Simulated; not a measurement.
# BAs (honeycomb monolayer): band gap by G0W0 on PBE

Aim: the quasiparticle gap of BAs (honeycomb monolayer), starting from PBE.

Method: PBE, then G0W0 on it, plane waves, PAW.

This is a report of a sequence of runs, with most program output left out.

**1. The structure**

The cell holds 2 atoms: 1 B and 1 As. Cell: a = 3.384 Å, b = 3.384 Å, c = 23.200 Å, α = 90.0°, β = 90.0°, γ = 120.0°. Vacuum lies along c.

The structure was relaxed with PBE. The runs that relaxed it are not among those shown. The default PAW set here is soft_2. Its files were made with PBE. The Coulomb interaction is cut off across the vacuum.

**2. The PBE band structure**

The cheap functional maps the bands first; the places of the edges decide which points the dearer methods must see.

This step: DFT, PBE, plane waves, PAW.

Contents of input.yaml:

```yaml
crystal:
  lattice:
    - [3.3844929256, 0.0, 0.0]
    - [-1.6922464628, 2.9310568525, 0.0]
    - [0.0, 0.0, 23.2]
  atoms:
    - { symbol: B, position: [0.3333333333, 0.6666666667, 0.4998895178] }
    - { symbol: As, position: [0.6666666667, 0.3333333333, 0.5001104822] }
  periodic: [true, true, false]
kpoints:
  mp_grid: { grid: [6, 6, 1] }
  band_path:
    path:
      - [0, 0, 0]
      - [0.5, 0, 0]
      - [0.3333333333333, 0.3333333333333, 0]
      - [0, 0, 0]
    npoints: 10
hamiltonian:
  xc: pbe
scf:
  occupations: { method: fermi_dirac, width: 0.02 }
  n_extra_bands: 4
output:
  eigenvalues: true
  write_density: true
  write_potential: true
  elf: true
  volumetric_format: npy
```

On the command line:

```bash
dft run input.yaml --threads 3 --pin off --max-ram 92160MiB --backend cuda --events-out ev --progress --plain --runs-dir out --devices 1 --max-vram 13GiB  # rebuilt from the run's record
```

Elapsed: 7.4 s, on 1 × NVIDIA H100 80GB HBM3 (shared by 6 runs) with 3 threads of AMD EPYC 7R13 (Zen 3), shared host; peak memory 0.97 GiB; 14 s of CPU time.

Numbers from this step:

```yaml
filled_bands: 9
gap: 0.7407 eV
valence_top_at: K
conduction_bottom_at: K
least_direct_gap: 0.7407 eV
cell_height: 23.2 Å
thickness_between_outer_atoms: 0.005126 Å
ionisation_potential_top_face: 4.900 eV
electron_affinity_top_face: 4.159 eV
```

The gap is direct, at (0.333, 0.333, 0.000).

The electronic bands at the labelled points (eV, zero at the top of the highest nominally filled band):

| point | band 6 | band 7 | band 8 | band 9 | band 10 | band 11 | band 12 | band 13 |
| --- | --- | --- | --- | --- | --- | --- | --- | --- |
| Γ | -13.83 | -3.92 | -1.55 | -1.55 | 3.60 | 3.79 | 4.64 | 4.81 |
| halfway | -12.98 | -5.10 | -2.97 | -2.77 | 3.19 | 4.67 | 4.71 | 5.74 |
| M | -11.43 | -8.22 | -3.60 | -1.04 | 1.44 | 2.48 | 7.48 | 8.08 |
| halfway | -11.23 | -8.05 | -4.88 | -0.72 | 1.30 | 4.42 | 7.35 | 7.72 |
| K | -10.94 | -7.90 | -5.99 | 0.00 | 0.74 | 6.41 | 6.59 | 8.47 |
| halfway | -12.72 | -5.49 | -3.66 | -2.66 | 4.16 | 4.59 | 5.06 | 5.99 |
| Γ | -13.83 | -3.92 | -1.55 | -1.55 | 3.60 | 3.79 | 4.64 | 4.81 |

Valence density in the ca plane at fractional y = 0.333, with atoms of As within 0.2 Å of it. It is the smooth field of the valence electrons, not physical close to the nuclei.

Ten steps, logarithmic in the rise over the least value, from '0' (0 e/Å³) to '9' (24 e/Å³), each cell a mean:
```
00000000000000000001123321000000000000000000
00000000000000000001367631000000000000000000
00000000000000000001489841000000000000000000
00000000000000000001379731000000000000000000
00000000000000000001245421000000000000000000
00000000000000000000122210000000000000000000
00000000000000000000111110000000000000000000
00000000000000000000111110000000000000000000
00000000000000000000112110000000000000000000
```
Columns run along c (16.0 Å, from fractional 0.16 to 0.84 of the cell), rows up along a (3.4 Å). Atoms in or near the plane, at fractional coordinates: As at (0.50, 0.67).

Electrostatic potential energy in the ca plane at fractional y = 0.333, with atoms of As within 0.2 Å of it. With pseudopotentials it is smooth inside the atoms' cores, unlike the true potential.

Ten even steps from '0' (-18 eV) to '9' (0 eV), each cell a mean:
```
99999999999999999998410047999999999999999999
99999999999999999986025205899999999999999999
99999999999999999984079804899999999999999999
99999999999999999985059605899999999999999999
99999999999999999997201027999999999999999999
99999999999999999998632368999999999999999999
99999999999999999999765679999999999999999999
99999999999999999999866689999999999999999999
99999999999999999998765578999999999999999999
```
Columns run along c (16.0 Å, from fractional 0.16 to 0.84 of the cell; values clipped at the 3rd and 97th percentile), rows up along a (3.4 Å). Atoms in or near the plane, at fractional coordinates: As at (0.50, 0.67).

**3. One-shot GW**

Now the one-shot GW correction: screening in the RPA, then the self-energy of the levels asked for.

This step: G0W0 on PBE, plane waves, PAW.

input.yaml, the sections that differ from step 2:

```yaml
kpoints:
  mp_grid: { grid: [9, 9, 1] }
scf:
  occupations: { method: fixed }
  convergence: { dr2_threshold: 1.0e-10 }
gw:
  n_empty_bands: 602
  ecut_chi: 110.0
  qp_bands: [v2, c2]
  qp_kpoints: band_edges
  screening: { model: contour_deformation }
# crystal, hamiltonian: as in step 2
# output: removed
```

The job ended after 55 s (1 × NVIDIA H100 80GB HBM3 (shared by 6 runs) with 3 threads; peak memory 2.6 GiB; 98 s of CPU time).

This step gave:

```
bands summed                                 : 611
plane waves in the screening matrix          : 573
q-points in the mesh                         : 81
G0W0 gap on the mesh                         : 1.327 eV
k of the valence top                         : 0.3333, 0.3333, 0
k of the conduction bottom                   : 0.3333, 0.3333, 0
starting gap on the mesh                     : 0.7554 eV
Z at the valence top                         : 0.6369
Z at the conduction bottom                   : 0.6292
least direct G0W0 gap on the computed points : 1.327 eV
```

The gap on the mesh goes from 0.76 eV to 1.33 eV, a correction of +0.57 eV. Between the two edge states, bare exchange in place of the xc potential would open the gap by 3.90 eV, and correlation takes back 3.32 eV.

Limits: finite bands, cutoff and mesh; coarse mesh for a sheet; no spin-orbit coupling. v1 is the top filled band, c1 the lowest empty one. Levels before and after the correction, in eV, zero at the valence-band top of each column:

|  | conduction bottom | valence top |
| --- | --- | --- |
| Kohn-Sham | 0.76 | 0.00 |
| G0W0 | 1.33 | 0.00 |

|  | level | occupation | energy (eV) |
| --- | --- | --- | --- |
| Kohn-Sham | (0.333 0.333 0) v2 | 2 | -5.981 |
| Kohn-Sham | (0.333 0.333 0) v1 | 2 | 0.000 |
| Kohn-Sham | (0.333 0.333 0) c1 | 0 | 0.755 |
| Kohn-Sham | (0.333 0.333 0) c2 | 0 | 6.419 |
| G0W0 | (0.333 0.333 0) v2 | 2 | -5.996 |
| G0W0 | (0.333 0.333 0) v1 | 2 | 0.000 |
| G0W0 | (0.333 0.333 0) c1 | 0 | 1.327 |
| G0W0 | (0.333 0.333 0) c2 | 0 | 6.911 |

The parts of the quasiparticle energy at the two band edges (eV; QP = start + Σx + Σc − Vxc):

| run | edge | start | Σx | Σc | Vxc | Z | QP |
| --- | --- | --- | --- | --- | --- | --- | --- |
| G0W0 | valence top | -4.91 | -13.47 | 0.32 | -12.73 | 0.64 | -5.33 |
| G0W0 | conduction bottom | -4.15 | -7.91 | -3.00 | -11.07 | 0.63 | -4.00 |

**4. Spin-orbit coupling**

Spin-orbit coupling can split or shift the edges; a non-collinear run measures by how much.

This step: DFT, PBE with spin-orbit coupling, plane waves, PAW.

input.yaml, the sections that differ from step 3:

```yaml
kpoints:
  mp_grid: { grid: [9, 9, 1] }
  band_path:
    path:
      - [0, 0, 0]
      - [0.5, 0, 0]
      - [0.3333333333333, 0.3333333333333, 0]
      - [0, 0, 0]
    npoints: 10
scf:
  occupations: { method: fermi_dirac, width: 0.02 }
  n_extra_bands: 8
magnetization:
  noncollinear: true
  spin_orbit: true
output:
  eigenvalues: true
  write_density: true
  write_potential: true
  elf: true
  volumetric_format: npy
# crystal, hamiltonian: as in step 3
# gw: removed
```

Elapsed: 9.2 s, on 1 × NVIDIA H100 80GB HBM3 (shared by 6 runs) with 3 threads; peak memory 1.1 GiB; 12 s of CPU time.

Numbers from this step:

```
filled bands                    : 18
gap                             : 0.7539 eV
valence top at                  : K
conduction bottom at            : K
least direct gap                : 0.7539 eV
cell height                     : 23.2 Å
thickness between outer atoms   : 0.005126 Å
ionisation potential (top face) : 4.906 eV
electron affinity (top face)    : 4.152 eV
```

The gap stands +0.01 eV against PBE, no more than the change of mesh can make.

With spin-orbit coupling the PBE gap goes from 0.741 eV to 0.754 eV, a change no larger than that of the mesh.

**5. Results**

- PBE gap: 0.74 eV, direct
- G0W0 gap on the mesh: 1.33 eV, from k = (0.333, 0.333, 0.000) to k = (0.333, 0.333, 0.000)
- with the spin-orbit change: 1.33 eV
- GW settings: 9×9×1 mesh, 602 empty bands, screening to 110 eV
- known limits: not at the basis limit; coarse mesh for a sheet

In words: The correction moves the gap on the mesh from 0.76 eV to 1.33 eV (+0.57 eV): the valence edge shifts by −0.42 eV and the conduction edge by +0.15 eV on the run's own scale; in a sheet such absolute shifts are far from their band limit. Z is 0.64 and 0.63 at the edges, low enough that weight is lost to satellites. The GW step took 55 s, about 7.5 times the 7.4 s of the PBE step. The run is at finite bands, cutoff and mesh; with a second rung (611 bands and 110 eV gave 1.33 eV, 1116 bands and 165 eV 1.33 eV), a line in one over the bands estimates the limit at 1.34 eV on this mesh. The mesh in the plane is coarse for a sheet; gap and any exciton binding can still move on denser ones.

[Paths, hosts, dates, memory and timing lines, banners, echoed tables and standing remarks are left out of the program output.]

[Logs are printed without paths, hosts, clocks, repeated set-up lines and the standing remarks that a program may print on its own settings, such as how far it seeks lower states.]

[Runs of the session that timed out or met a known fault of the program may be left out.]

[Cells called generated may have been cut or substituted from an entry of the Crystallography Open Database or the Materials Project.]

[Hosts, paths, dates, database ids (printed as entryN), source tags and the programs' standing remarks are cut or masked in the printed files.]
